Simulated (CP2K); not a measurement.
# Core excitations of 2-chloropyridine, part 2 of 3

Aim: the absorption lines of gas-phase 2-chloropyridine (C K edge), atom by atom, and how they depend on functional, basis and the core-level correction.

CP2K 2026.2; core excitations of 2-chloropyridine by linear-response TDDFT with core-valence separation.

So far. Step 2 (Relaxing the start structure): The optimisation converged. Bond lengths (Å): Cl1–C2 1.753, C2–C3 1.401, C2–N7 1.327, C3–C4 1.393, C4–C5 1.399, C5–C6 1.395, C6–N7 1.348, C–H 1.088 to 1.092.

## 4. GW2X correction, C K edge

Level of this step: core excitations by linear-response TDDFT with core-valence separation, all-electron GAPW, PBEh(45%), GW2X correction of the core level (CP2K).

Changed: GW2X switched on. The orbitals of the earlier run with this functional and basis are copied in, so most of the SCF is skipped.

The input, run.inp:

```
&GLOBAL
  PROJECT mol
  RUN_TYPE ENERGY
  PRINT_LEVEL LOW
  PREFERRED_DIAG_LIBRARY SCALAPACK
&END GLOBAL
&FORCE_EVAL
  &DFT
    BASIS_SET_FILE_NAME EMSL_BASIS_SETS
    POTENTIAL_FILE_NAME POTENTIAL
    AUTO_BASIS RI_XAS MEDIUM
    CHARGE 0
    &MGRID
      CUTOFF 300
      REL_CUTOFF 50
      NGRIDS 5
    &END MGRID
    &QS
      METHOD GAPW
    &END QS
    &POISSON
      PERIODIC NONE
      PSOLVER WAVELET
    &END POISSON
    &SCF
      SCF_GUESS RESTART
      EPS_SCF 1.0E-07
      MAX_SCF 60
    &END SCF
    &XC
      &XC_FUNCTIONAL
        &HYB_GGA_XC_PBEH
          _BETA 0.45
        &END HYB_GGA_XC_PBEH
      &END XC_FUNCTIONAL
      &HF
        FRACTION 0.45
        &MEMORY
          MAX_MEMORY 4800
        &END MEMORY
      &END HF
    &END XC
    &XAS_TDP
      &DONOR_STATES
        DEFINE_EXCITED BY_INDEX
        ATOM_LIST 2 3 4 5 6
        STATE_TYPES 1s 1s 1s 1s 1s
        N_SEARCH 11
        LOCALIZE
      &END DONOR_STATES
      TAMM_DANCOFF T
      N_EXCITED 30
      GRID C 150 200
      &KERNEL
        RI_REGION 3
        &XC_FUNCTIONAL
          &HYB_GGA_XC_PBEH
            _BETA 0.45
          &END HYB_GGA_XC_PBEH
        &END XC_FUNCTIONAL
        &EXACT_EXCHANGE
          FRACTION 0.45
        &END EXACT_EXCHANGE
      &END KERNEL
      &GW2X
      &END GW2X
    &END XAS_TDP
    &LOCALIZE
    &END LOCALIZE
  &END DFT
  &SUBSYS
    &CELL
      ABC 14 14 14
      PERIODIC NONE
    &END CELL
    &TOPOLOGY
      &CENTER_COORDINATES
      &END CENTER_COORDINATES
    &END TOPOLOGY
    &COORD
      Cl    3.048925   -0.738155   -0.071995
      C     1.323636   -0.428340   -0.035520
      C     0.887163    0.901577    0.026340
      C    -0.488537    1.120350    0.053911
      C    -1.354452    0.022709    0.018303
      C    -0.798747   -1.255191   -0.043247
      N     0.528671   -1.490878   -0.069388
      H     1.601737    1.721360    0.053138
      H    -0.878689    2.136932    0.102989
      H    -2.435371    0.152345    0.037662
      H    -1.434336   -2.142709   -0.072193
    &END COORD
    &KIND Cl
      BASIS_SET aug-pc-1
      POTENTIAL ALL
    &END KIND
    &KIND C
      BASIS_SET aug-pc-1
      POTENTIAL ALL
    &END KIND
    &KIND N
      BASIS_SET aug-pc-1
      POTENTIAL ALL
    &END KIND
    &KIND H
      BASIS_SET aug-pc-1
      POTENTIAL ALL
    &END KIND
  &END SUBSYS
&END FORCE_EVAL
```

On the command line:

```bash
$ OMP_NUM_THREADS=2 cp2k.psmp -i run.inp -o run.out
```

Numbers of over 12 decimals in the logs are rounded to 6 here.

What it wrote:

```text
 [... SCF ...]
 Total energy:                                              -707.449856
 [...]
  # Start of calculations for donor state of type 1s for atom   4 of kind C
    The following localized MO(s) have been associated with the donor state(s)
    based on the overlap with the components of a minimal STO basis:
                                             Spin   MO index     overlap(sum)
                                                1          5          0.98758
    The next best overlap for spin 1 is 0.00000 for MO with index    1
    Mulliken population analysis retricted to the associated MO(s) yields:
                                                  Spin  MO index     charge
                                                     1         5      0.987
    - GW2X correction for donor MO with spin  1 and MO index    5:
                             iteration                convergence (eV)
                                     1                       11.331144
                                     2                        2.210549
                                     3                        0.032314
                                     4                        0.000006
      Final GW2X shift for this donor MO (eV):   5.479675
    Calculations done:
    First singlet XAS excitation energy (eV):                286.426382
    Ionization potentials for XPS (GW2X):                    292.349025
  # Start of calculations for donor state of type 1s for atom   5 of kind C
    The following localized MO(s) have been associated with the donor state(s)
    based on the overlap with the components of a minimal STO basis:
                                             Spin   MO index     overlap(sum)
                                                1          7          0.98789
    The next best overlap for spin 1 is 0.00000 for MO with index    1
    Mulliken population analysis retricted to the associated MO(s) yields:
                                                  Spin  MO index     charge
                                                     1         7      0.987
    - GW2X correction for donor MO with spin  1 and MO index    7:
                             iteration                convergence (eV)
[...]
Final GW2X shift for this donor MO (eV):   5.419631
    Calculations done:
    First singlet XAS excitation energy (eV):                286.625495
    Ionization potentials for XPS (GW2X):                    291.882429
  # Computing the RI 3-center Exchange integrals for batch    2(/   3) of 1 atoms of kind: C
  # Start of calculations for donor state of type 1s for atom   6 of kind C
    The following localized MO(s) have been associated with the donor state(s)
    based on the overlap with the components of a minimal STO basis:
                                             Spin   MO index     overlap(sum)
[...]
The next best overlap for spin 1 is 0.00000 for MO with index    1
    Mulliken population analysis retricted to the associated MO(s) yields:
                                                  Spin  MO index     charge
[...]
- GW2X correction for donor MO with spin  1 and MO index    4:
                             iteration                convergence (eV)
[...]
Final GW2X shift for this donor MO (eV):   5.415602
    Calculations done:
    First singlet XAS excitation energy (eV):                286.869129
    Ionization potentials for XPS (GW2X):                    292.716641
  # Computing the RI 3-center Exchange integrals for batch    3(/   3) of 2 atoms of kind: C
  # Start of calculations for donor state of type 1s for atom   2 of kind C
    The following localized MO(s) have been associated with the donor state(s)
    based on the overlap with the components of a minimal STO basis:
                                             Spin   MO index     overlap(sum)
[...]
The next best overlap for spin 1 is 0.00000 for MO with index    1
    Mulliken population analysis retricted to the associated MO(s) yields:
                                                  Spin  MO index     charge
[...]
- GW2X correction for donor MO with spin  1 and MO index    3:
                             iteration                convergence (eV)
[...]
Final GW2X shift for this donor MO (eV):   4.857293
    Calculations done:
    First singlet XAS excitation energy (eV):                287.710903
    Ionization potentials for XPS (GW2X):                    293.535420
  # Start of calculations for donor state of type 1s for atom   3 of kind C
    The following localized MO(s) have been associated with the donor state(s)
    based on the overlap with the components of a minimal STO basis:
                                             Spin   MO index     overlap(sum)
                                                1          6          0.98893
    The next best overlap for spin 1 is 0.00000 for MO with index    1
    Mulliken population analysis retricted to the associated MO(s) yields:
                                                  Spin  MO index     charge
                                                     1         6      0.988
    - GW2X correction for donor MO with spin  1 and MO index    6:
                             iteration                convergence (eV)
[...]
3                        0.036673
                                     4                        0.000008
      Final GW2X shift for this donor MO (eV):   5.275092
    Calculations done:
    First singlet XAS excitation energy (eV):                286.493671
    Ionization potentials for XPS (GW2X):                    291.887437
  !===========================================================================!
  !     End of TDDFPT driven X-rays absorption spectroscopy calculations      !
  !===========================================================================!
 ENERGY| Total FORCE_EVAL ( QS ) energy [hartree]           -705.532080
```

Run time: 63 s. Hardware: 2 threads of Arm Neoverse V1, shared host; peak memory 2.6 GiB; 1.8 min of CPU time.

The closing ENERGY line (-705.532 Ha) differs from the SCF total energy (-707.450 Ha); it is printed after the GW2X step and isn't used here.

Against PBEh(45%) in aug-pc-1, the leading lines move by +4.86 eV (C2, to 287.71), +5.27 eV (C3, to 286.49), +5.48 eV (C4, to 286.43), +5.41 eV (C5, to 286.62) and +5.42 eV (C6, to 286.87).

```csv
atom,GW2X shift (eV),core ionisation energy (eV),leading line (eV),term value (eV)
C2,4.86,293.54,287.71,5.83
C3,5.28,291.89,286.49,5.40
C4,5.48,292.35,286.43,5.92
C5,5.42,291.88,286.62,5.26
C6,5.42,292.72,286.87,5.85
```

## 5. Another functional, C K edge

Changed: functional from PBEh(45%) to PBE.

The input, run.inp:

```
&GLOBAL
  PROJECT mol
  RUN_TYPE ENERGY
  PRINT_LEVEL LOW
  PREFERRED_DIAG_LIBRARY SCALAPACK
&END GLOBAL
&FORCE_EVAL
  &DFT
    BASIS_SET_FILE_NAME EMSL_BASIS_SETS
    POTENTIAL_FILE_NAME POTENTIAL
    AUTO_BASIS RI_XAS MEDIUM
    CHARGE 0
    &MGRID
      CUTOFF 300
      REL_CUTOFF 50
      NGRIDS 5
    &END MGRID
    &QS
      METHOD GAPW
    &END QS
    &POISSON
      PERIODIC NONE
      PSOLVER WAVELET
    &END POISSON
    &SCF
      SCF_GUESS ATOMIC
      EPS_SCF 1.0E-07
      MAX_SCF 60
    &END SCF
    &XC
      &XC_FUNCTIONAL
        &PBE
        &END PBE
      &END XC_FUNCTIONAL
    &END XC
    &XAS_TDP
      &DONOR_STATES
        DEFINE_EXCITED BY_INDEX
        ATOM_LIST 2 3 4 5 6
        STATE_TYPES 1s 1s 1s 1s 1s
        N_SEARCH 11
        LOCALIZE
      &END DONOR_STATES
      TAMM_DANCOFF T
      N_EXCITED 30
      GRID C 150 200
      &KERNEL
        RI_REGION 3
        &XC_FUNCTIONAL
          &PBE
          &END PBE
        &END XC_FUNCTIONAL
      &END KERNEL
    &END XAS_TDP
    &LOCALIZE
    &END LOCALIZE
  &END DFT
  &SUBSYS
    &CELL
      ABC 14 14 14
      PERIODIC NONE
    &END CELL
    &TOPOLOGY
      &CENTER_COORDINATES
      &END CENTER_COORDINATES
    &END TOPOLOGY
    &COORD
      Cl    3.048925   -0.738155   -0.071995
      C     1.323636   -0.428340   -0.035520
      C     0.887163    0.901577    0.026340
      C    -0.488537    1.120350    0.053911
      C    -1.354452    0.022709    0.018303
      C    -0.798747   -1.255191   -0.043247
      N     0.528671   -1.490878   -0.069388
      H     1.601737    1.721360    0.053138
      H    -0.878689    2.136932    0.102989
      H    -2.435371    0.152345    0.037662
      H    -1.434336   -2.142709   -0.072193
    &END COORD
    &KIND Cl
      BASIS_SET aug-pc-1
      POTENTIAL ALL
    &END KIND
    &KIND C
      BASIS_SET aug-pc-1
      POTENTIAL ALL
    &END KIND
    &KIND N
      BASIS_SET aug-pc-1
      POTENTIAL ALL
    &END KIND
    &KIND H
      BASIS_SET aug-pc-1
      POTENTIAL ALL
    &END KIND
  &END SUBSYS
&END FORCE_EVAL
```

What it wrote:

```text
 [... SCF ...]
 Total energy:                                              -707.370006
 [...]
  # Start of calculations for donor state of type 1s for atom   4 of kind C
    The following localized MO(s) have been associated with the donor state(s)
    based on the overlap with the components of a minimal STO basis:
                                             Spin   MO index     overlap(sum)
                                                1          5          0.98275
[...]
Mulliken population analysis retricted to the associated MO(s) yields:
                                                  Spin  MO index     charge
                                                     1         6      0.984
    Calculations done:
    First singlet XAS excitation energy (eV):                260.465455
  !===========================================================================!
  !     End of TDDFPT driven X-rays absorption spectroscopy calculations      !
  !===========================================================================!
 ENERGY| Total FORCE_EVAL ( QS ) energy [hartree]           -707.370006
```

Wall time 1.7 min (2 threads); peak memory 1.6 GiB; 2.7 min of CPU time.

Against PBEh(45%) in aug-pc-1, the leading lines move by -12.84 eV (C4, to 268.11), -13.09 eV (C5, to 268.12) and -13.02 eV (C6, to 268.43); the strength of C4's goes from 0.0579 to 0.0224, so the two may not be the same state. For C2 and C3 the rule picks another line of the list in the two runs, so no shift is given. The next line of C4 over the strength cut lies 0.21 eV higher, against 3.58.

## 6. Another basis, C K edge

Changed: basis from aug-pc-1 to pc-1.

The input, run.inp:

```
&GLOBAL
  PROJECT mol
  RUN_TYPE ENERGY
  PRINT_LEVEL LOW
  PREFERRED_DIAG_LIBRARY SCALAPACK
&END GLOBAL
&FORCE_EVAL
  &DFT
    BASIS_SET_FILE_NAME EMSL_BASIS_SETS
    POTENTIAL_FILE_NAME POTENTIAL
    AUTO_BASIS RI_XAS MEDIUM
    CHARGE 0
    &MGRID
      CUTOFF 300
      REL_CUTOFF 50
      NGRIDS 5
    &END MGRID
    &QS
      METHOD GAPW
    &END QS
    &POISSON
      PERIODIC NONE
      PSOLVER WAVELET
    &END POISSON
    &SCF
      SCF_GUESS ATOMIC
      EPS_SCF 1.0E-07
      MAX_SCF 60
    &END SCF
    &XC
      &XC_FUNCTIONAL
        &HYB_GGA_XC_PBEH
          _BETA 0.45
        &END HYB_GGA_XC_PBEH
      &END XC_FUNCTIONAL
      &HF
        FRACTION 0.45
        &MEMORY
          MAX_MEMORY 4800
        &END MEMORY
      &END HF
    &END XC
    &XAS_TDP
      &DONOR_STATES
        DEFINE_EXCITED BY_INDEX
        ATOM_LIST 2 3 4 5 6
        STATE_TYPES 1s 1s 1s 1s 1s
        N_SEARCH 11
        LOCALIZE
      &END DONOR_STATES
      TAMM_DANCOFF T
      N_EXCITED 30
      GRID C 150 200
      &KERNEL
        RI_REGION 3
        &XC_FUNCTIONAL
          &HYB_GGA_XC_PBEH
            _BETA 0.45
          &END HYB_GGA_XC_PBEH
        &END XC_FUNCTIONAL
        &EXACT_EXCHANGE
          FRACTION 0.45
        &END EXACT_EXCHANGE
      &END KERNEL
    &END XAS_TDP
    &LOCALIZE
    &END LOCALIZE
  &END DFT
  &SUBSYS
    &CELL
      ABC 14 14 14
      PERIODIC NONE
    &END CELL
    &TOPOLOGY
      &CENTER_COORDINATES
      &END CENTER_COORDINATES
    &END TOPOLOGY
    &COORD
      Cl    3.048925   -0.738155   -0.071995
      C     1.323636   -0.428340   -0.035520
      C     0.887163    0.901577    0.026340
      C    -0.488537    1.120350    0.053911
      C    -1.354452    0.022709    0.018303
      C    -0.798747   -1.255191   -0.043247
      N     0.528671   -1.490878   -0.069388
      H     1.601737    1.721360    0.053138
      H    -0.878689    2.136932    0.102989
      H    -2.435371    0.152345    0.037662
      H    -1.434336   -2.142709   -0.072193
    &END COORD
    &KIND Cl
      BASIS_SET pc-1
      POTENTIAL ALL
    &END KIND
    &KIND C
      BASIS_SET pc-1
      POTENTIAL ALL
    &END KIND
    &KIND N
      BASIS_SET pc-1
      POTENTIAL ALL
    &END KIND
    &KIND H
      BASIS_SET pc-1
      POTENTIAL ALL
    &END KIND
  &END SUBSYS
&END FORCE_EVAL
```

What it wrote:

```text
 [... SCF ...]
 Total energy:                                              -707.429968
 [...]
  # Start of calculations for donor state of type 1s for atom   4 of kind C
    The following localized MO(s) have been associated with the donor state(s)
    based on the overlap with the components of a minimal STO basis:
                                             Spin   MO index     overlap(sum)
                                                1          5          0.99729
[...]
Mulliken population analysis retricted to the associated MO(s) yields:
                                                  Spin  MO index     charge
                                                     1         6      0.997
    Calculations done:
    First singlet XAS excitation energy (eV):                281.125943
  !===========================================================================!
  !     End of TDDFPT driven X-rays absorption spectroscopy calculations      !
  !===========================================================================!
 ENERGY| Total FORCE_EVAL ( QS ) energy [hartree]           -707.429968
```

Elapsed: 71 s, on 2 threads; peak memory 1.6 GiB.

Against PBEh(45%) in aug-pc-1, the leading lines move by -0.11 eV (C2, to 282.74), -0.09 eV (C3, to 281.13), -0.09 eV (C4, to 280.86), -0.10 eV (C5, to 281.11) and -0.08 eV (C6, to 281.37). The next line of C2 over the strength cut lies 1.99 eV higher, against 1.92.

| atom | energy (eV) | states | strength, one atom |
| --- | --- | --- | --- |
| C2 (bonded to C, Cl and N) | 282.74 | 1 | 0.0638 |
|  | 284.73 | 1 | 0.0593 |
|  | 289.44 | 1 | 0.0019 |
|  | 289.62 | 1 | 0.0084 |
| C3 (bonded to 2 C and H) | 281.13 | 1 | 0.0524 |
|  | 284.69 | 1 | 0.0190 |
|  | 286.19 | 1 | 0.0048 |
|  | 287.02 | 1 | 0.0043 |
| C4 (bonded to 2 C and H) | 280.86 | 1 | 0.0588 |
|  | 285.08 | 1 | 0.0188 |
|  | 286.85 | 1 | 0.0081 |
|  | 287.83 | 1 | 0.0024 |
| C5 (bonded to 2 C and H) | 281.11 | 1 | 0.0535 |
|  | 284.80 | 1 | 0.0202 |
|  | 286.47 | 1 | 0.0044 |
|  | 287.41 | 1 | 0.0111 |
| C6 (bonded to C, N and H) | 281.37 | 1 | 0.0603 |
|  | 285.93 | 1 | 0.0204 |
|  | 287.05 | 1 | 0.0117 |
|  | 287.59 | 1 | 0.0046 |

## 7. Full TDDFT, C K edge

Changed: the Tamm–Dancoff approximation dropped. The orbitals of the earlier run with this functional and basis are copied in, so most of the SCF is skipped.

The input, run.inp:

```
&GLOBAL
  PROJECT mol
  RUN_TYPE ENERGY
  PRINT_LEVEL LOW
  PREFERRED_DIAG_LIBRARY SCALAPACK
&END GLOBAL
&FORCE_EVAL
  &DFT
    BASIS_SET_FILE_NAME EMSL_BASIS_SETS
    POTENTIAL_FILE_NAME POTENTIAL
    AUTO_BASIS RI_XAS MEDIUM
    CHARGE 0
    &MGRID
      CUTOFF 300
      REL_CUTOFF 50
      NGRIDS 5
    &END MGRID
    &QS
      METHOD GAPW
    &END QS
    &POISSON
      PERIODIC NONE
      PSOLVER WAVELET
    &END POISSON
    &SCF
      SCF_GUESS RESTART
      EPS_SCF 1.0E-07
      MAX_SCF 60
    &END SCF
    &XC
      &XC_FUNCTIONAL
        &HYB_GGA_XC_PBEH
          _BETA 0.45
        &END HYB_GGA_XC_PBEH
      &END XC_FUNCTIONAL
      &HF
        FRACTION 0.45
        &MEMORY
          MAX_MEMORY 4800
        &END MEMORY
      &END HF
    &END XC
    &XAS_TDP
      &DONOR_STATES
        DEFINE_EXCITED BY_INDEX
        ATOM_LIST 2 3 4 5 6
        STATE_TYPES 1s 1s 1s 1s 1s
        N_SEARCH 11
        LOCALIZE
      &END DONOR_STATES
      TAMM_DANCOFF F
      N_EXCITED 30
      GRID C 150 200
      &KERNEL
        RI_REGION 3
        &XC_FUNCTIONAL
          &HYB_GGA_XC_PBEH
            _BETA 0.45
          &END HYB_GGA_XC_PBEH
        &END XC_FUNCTIONAL
        &EXACT_EXCHANGE
          FRACTION 0.45
        &END EXACT_EXCHANGE
      &END KERNEL
    &END XAS_TDP
    &LOCALIZE
    &END LOCALIZE
  &END DFT
  &SUBSYS
    &CELL
      ABC 14 14 14
      PERIODIC NONE
    &END CELL
    &TOPOLOGY
      &CENTER_COORDINATES
      &END CENTER_COORDINATES
    &END TOPOLOGY
    &COORD
      Cl    3.048925   -0.738155   -0.071995
      C     1.323636   -0.428340   -0.035520
      C     0.887163    0.901577    0.026340
      C    -0.488537    1.120350    0.053911
      C    -1.354452    0.022709    0.018303
      C    -0.798747   -1.255191   -0.043247
      N     0.528671   -1.490878   -0.069388
      H     1.601737    1.721360    0.053138
      H    -0.878689    2.136932    0.102989
      H    -2.435371    0.152345    0.037662
      H    -1.434336   -2.142709   -0.072193
    &END COORD
    &KIND Cl
      BASIS_SET aug-pc-1
      POTENTIAL ALL
    &END KIND
    &KIND C
      BASIS_SET aug-pc-1
      POTENTIAL ALL
    &END KIND
    &KIND N
      BASIS_SET aug-pc-1
      POTENTIAL ALL
    &END KIND
    &KIND H
      BASIS_SET aug-pc-1
      POTENTIAL ALL
    &END KIND
  &END SUBSYS
&END FORCE_EVAL
```

What it wrote:

```text
 [... SCF ...]
 Total energy:                                              -707.449856
 [...]
  # Start of calculations for donor state of type 1s for atom   4 of kind C
    The following localized MO(s) have been associated with the donor state(s)
    based on the overlap with the components of a minimal STO basis:
                                             Spin   MO index     overlap(sum)
                                                1          5          0.98758
[...]
Mulliken population analysis retricted to the associated MO(s) yields:
                                                  Spin  MO index     charge
                                                     1         6      0.988
    Calculations done:
    First singlet XAS excitation energy (eV):                281.217660
  !===========================================================================!
  !     End of TDDFPT driven X-rays absorption spectroscopy calculations      !
  !===========================================================================!
 ENERGY| Total FORCE_EVAL ( QS ) energy [hartree]           -707.449856
```

Elapsed: 57 s, on 2 threads; peak memory 2.5 GiB.

Against PBEh(45%) in aug-pc-1, the leading lines move by 0.00 eV (C2, to 282.85), 0.00 eV (C3, to 281.22), 0.00 eV (C4, to 280.95), -0.01 eV (C5, to 281.20) and 0.00 eV (C6, to 281.45).

(Part 2 of 3 ends here.)

[Banner, clock and machine lines of the logs are left out without a mark of their own.]

[Logs are printed without paths, hosts, clocks, repeated set-up lines and the standing remarks that a program may print on its own settings, such as how far it seeks lower states.]

[Hosts, paths, dates, database ids (printed as entryN), source tags and the programs' standing remarks are cut or masked in the printed files.]
